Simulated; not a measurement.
# Scatterers in a linear Pt chain, part 6 of 6

Which defect blocks the current most, and in which spin?

DFT PBE, plane waves, PAW; relaxation of a chain's period (the session's first sound run).

So far, transmission at the energy nearest the Fermi level, one spin: step 5 (transmission between the leads, 15 atoms, defect HH set into the chain) 1.01; step 8 (the open system, 17 atoms, defect CCCC set into the chain) 1.96; step 11 (transmission, 13 atoms, defect one Pt replaced by Se) 2.69.

### Step 13. A repeat with changed settings

This step: DFT PBE, plane waves, PAW; transmission of a junction in a chain; changed: scf.occupations.method = "gaussian", scf.occupations.width = 0.005, hamiltonian.pseudopotentials = {"kind": "paw", "source": "dft"}.

System of this step: linear Pt chain, HH set into the chain. The cell holds 15 atoms: 13 Pt and 2 H. Cell: a = 7.500 Å, b = 7.500 Å, c = 32.063 Å, α = 90.0°, β = 90.0°, γ = 90.0°. Regions: held atoms, 7 atoms (7 Pt); free atoms, 8 atoms (6 Pt and 2 H). Vacuum lies along a and b. The structure's axis is c.

The atoms of the transmission run (HH set into the chain) are kept and the input is varied, to see whether the result depends on it. The ELF is not written this time.

Input file input.yaml:

```yaml
crystal:
  lattice:
    - [7.5, 0.0, 0.0]
    - [0.0, 7.5, 0.0]
    - [0.0, 0.0, 32.0631104026]
  atoms:
    - { symbol: Pt, position: [0.5, 0.5, 0.0] }
    - { symbol: Pt, position: [0.5, 0.5, 0.073340239] }
    - { symbol: Pt, position: [0.5, 0.5, 0.146680478] }
    - { symbol: Pt, position: [0.5, 0.5, 0.220020717] }
    - { symbol: Pt, position: [0.5, 0.5, 0.291264532] }
    - { symbol: Pt, position: [0.5, 0.5, 0.3623137108] }
    - { symbol: Pt, position: [0.5, 0.5, 0.4346300742] }
    - { symbol: Pt, position: [0.5, 0.5, 0.5653649556] }
    - { symbol: Pt, position: [0.5, 0.5, 0.6376853593] }
    - { symbol: Pt, position: [0.5, 0.5, 0.7087360529] }
    - { symbol: Pt, position: [0.5, 0.5, 0.779979283] }
    - { symbol: Pt, position: [0.5, 0.5, 0.853319522] }
    - { symbol: Pt, position: [0.5, 0.5, 0.926659761] }
    - { symbol: H, position: [0.5, 0.5, 0.4866089881] }
    - { symbol: H, position: [0.5, 0.5, 0.5133846045] }
kpoints:
  mp_grid: { grid: [1, 1, 4] }
scf:
  occupations: { method: gaussian, width: 0.005 }
hamiltonian:
  xc: pbe
  pseudopotentials: { kind: paw, source: dft }
output:
  transmission:
    e_range: [-2, 2]
    de: 0.035
    kmesh: [1, 1]
    reduced_basis: true
    leads: [[12, 0]]
  dos: { projected: true, e_range: [-4, 3] }
  write_potential: true
  write_density: true
  volumetric_format: npy
```

The run is started by

```console
dft run input.yaml --threads 4 --pin off --max-ram 8192MiB --backend cpu --events-out ev --progress --plain --runs-dir out
```

Numbers of over 12 decimals in the logs are rounded to 6 here.

Log:

```text
[...]
Crystal: 15 atoms, lattice volume = 1803.550 Å³
Basis set: ecut = 800 eV, 92695 PW (Γ)
Bands: 142, of which v1, the nominal top of the filled ones, is band 118 counted from 1 (117 counted from 0)
Symmetry: 16 space group operations
[...]
k-points: 3 of 4
[...]
SCF iter   1: F=—  HF=-163177.851745 eV  |F-HF|=—  |Δ(HF+E_count)|=         —  Δρ=3.34e-2  dr2=2.22e1  ethr=3.10e-3  ⟨swp⟩=6.7  Hψ=1659  notcnv=0  defer=14
[...]
SCF iter  36: F=-163173.220917 eV  HF=-163173.220917 eV  |F-HF|=3.69e-8  |Δ(HF+E_count)|=   2.56e-9  Δρ=9.35e-7  dr2=4.22e-8  ethr=4.24e-11  ⟨swp⟩=3.0  Hψ=705  notcnv=0
SCF 1 converged in 36 iterations: F = -163173.220917 eV  dr2 = 4.22e-8
[...]
transmission: 55 of 330 steps passed
transmission: 110 of 330 steps passed
[...]
transmission: 330 of 330 steps passed
[...]
SCF converged after 36 iterations
Free energy (F): -163173.220917 eV
[...]
Internal energy: -163173.218670 eV  (E = F + TS)
E sigma→0 (E₀):  -163173.219793 eV
Entropy (-TS):   -0.002247 eV (-0.150 meV/atom)
Fermi energy:    -2.802108 eV
[...]
--- Band table (eV) ---
  k-point 0: bands = [... 114 lower, -3.3079, -3.2377, -2.9485, -2.8368, -2.7705, -2.7705, -2.6478, -2.5263, ... 20 higher]
  k-point 1: bands = [... 114 lower, -3.3046, -3.1592, -2.9372, -2.7997, -2.7997, -2.7579, -2.6578, -2.5249, ... 20 higher]
  k-point 2: bands = [... 114 lower, -3.3030, -3.1513, -2.9024, -2.8288, -2.8288, -2.6785, -2.5902, -2.5448, ... 20 higher]
--- Transmission ---
  basis      : 949 plane waves across, 55 finite elements along
  points     : 1, standing for a mesh of 1 x 1
[...]
filled         : 2.6 meV under the level at which it is neutral
    channels       : 4.000000e0 a spin
[...]
junction   : crystal 0 to crystal 0, 1.18 to 30.89 Å
    transmission   : 1.002728e0 a spin
[...]
conductance    : 1.3815e14 S/m² at 300 K (1.3816e14 on every other energy)
[...]
resistance     : 5.4237e-3 Ω µm² beyond half of each lead's own
```

The job ended after 2 min (4 threads of AMD EPYC 9R45, shared host; peak memory 6.9 GiB).

Numbers from this step:

```yaml
energy_at_zero_smearing: -163173.2198 eV
transmission_at_the_energy_nearest_the_fermi_level_one_spin: 1.003
step_of_the_lead_s_hamiltonian: 35.2 meV
conductance_of_the_junction: 1.003 G₀
```

Transmission, one spin against energy, zero at the Fermi level:

energy (eV), transmission, one spin and a bar from the least value:
```
   -2.000       0.91 ###############
   -1.930       0.94 ##################
   -1.790       0.91 ###############
   -1.615       0.94 ###################
   -1.405       0.98 #######################
   -1.195       1.01 ##########################
   -0.985       1.01 ##########################
   -0.810       1.00 #########################
   -0.600       1.00 #########################
   -0.530       1.05 ##############################
   -0.390       1.01 ##########################
   -0.215       1.01 #########################
   -0.005       1.00 #########################
    0.205       0.91 ###############
    0.415       0.77 
    0.590       0.86 ##########
    0.800       0.89 #############
    1.010       0.89 #############
    1.185       0.91 ################
    1.395       0.93 ##################
    1.605       0.95 ###################
    1.815       0.96 ####################
```

Table of open channels of the lead, one spin by energy, zero at the Fermi level:

| energy (eV) | open channels of the lead, one spin |
| --- | --- |
| -2.00 | 3 |
| -1.90 | 3 |
| -1.79 | 3 |
| -1.69 | 4 |
| -1.58 | 6 |
| -1.48 | 6 |
| -1.37 | 6 |
| -1.23 | 6 |
| -1.12 | 6 |
| -1.02 | 6 |
| -0.92 | 6 |
| -0.81 | 6 |
| -0.70 | 6 |
| -0.60 | 6 |
| -0.49 | 6 |
| -0.39 | 4 |
| -0.28 | 4 |
| -0.18 | 4 |
| -0.07 | 4 |
| -0.01 | 4 |
| 0.07 | 4 |
| 0.17 | 4 |
| 0.28 | 4 |
| 0.38 | 3 |
| 0.48 | 3 |
| 0.59 | 3 |
| 0.69 | 3 |
| 0.80 | 3 |
| 0.91 | 1 |
| 1.01 | 1 |
| 1.11 | 1 |
| 1.22 | 1 |
| 1.36 | 1 |
| 1.47 | 1 |
| 1.57 | 1 |
| 1.68 | 1 |
| 1.78 | 1 |
| 1.89 | 1 |
| 1.99 | 1 |

It took 2 min against 20 s for the run it varies, and the conductance is 1.00 G₀ against 1.01 G₀.

The two runs compared:

| quantity | this run | the run it varies | difference |
| --- | --- | --- | --- |
| transmission at the energy nearest the Fermi level, one spin | 1.0027 | 1.0117 | -0.00893 |
| conductance of the junction (G₀) | 1.0029 | 1.0107 | -0.00777 |

### Step 14. Summary of results

| Item | Value |
| --- | --- |
| conductance of the perfect wire | 4.00 G₀ |
| conductance, HH set into the chain | 1.01 G₀ |
| thermopower, HH set into the chain | 0.553 μV/K |
| conductance, CCCC set into the chain | 1.95 G₀ |
| thermopower, CCCC set into the chain | -1.48 μV/K |
| conductance, one Pt replaced by Se | 2.70 G₀ |
| thermopower, one Pt replaced by Se | -0.480 μV/K |

In words: The lowest conductance comes with HH set into the chain (1.01 G₀) and the highest with one Pt replaced by Se (2.70 G₀). With HH set into the chain, 25 % of the conductance of that run's own lead (4.00 G₀) is left. With CCCC set into the chain, 49 % of the conductance of that run's own lead (4.00 G₀) is left. With one Pt replaced by Se, 67 % of the conductance of that run's own lead (4.00 G₀) is left. Transport is coherent and elastic here: the atoms are frozen, so scattering by vibrations plays no part. The free region is short: held atoms still bear up to 0.7 eV/Å after a relaxation. Spin-orbit coupling is left out, which matters for the bands of heavy atoms. In 4 runs the program finds the step of the lead's Hamiltonian too large, so longer leads may change the transmission. A junction with open d shells ran without spin, and none was tried there; atoms at the junction may want a moment. The lead's cell of one atom keeps the chain straight and evenly spaced; a zigzag or dimerised form may lie lower.

[Logs are printed without paths, hosts, clocks, repeated set-up lines and the standing remarks that a program may print on its own settings, such as how far it seeks lower states.]

[Hosts, paths, dates, database ids (printed as entryN), source tags and the programs' standing remarks are cut or masked in the printed files.]
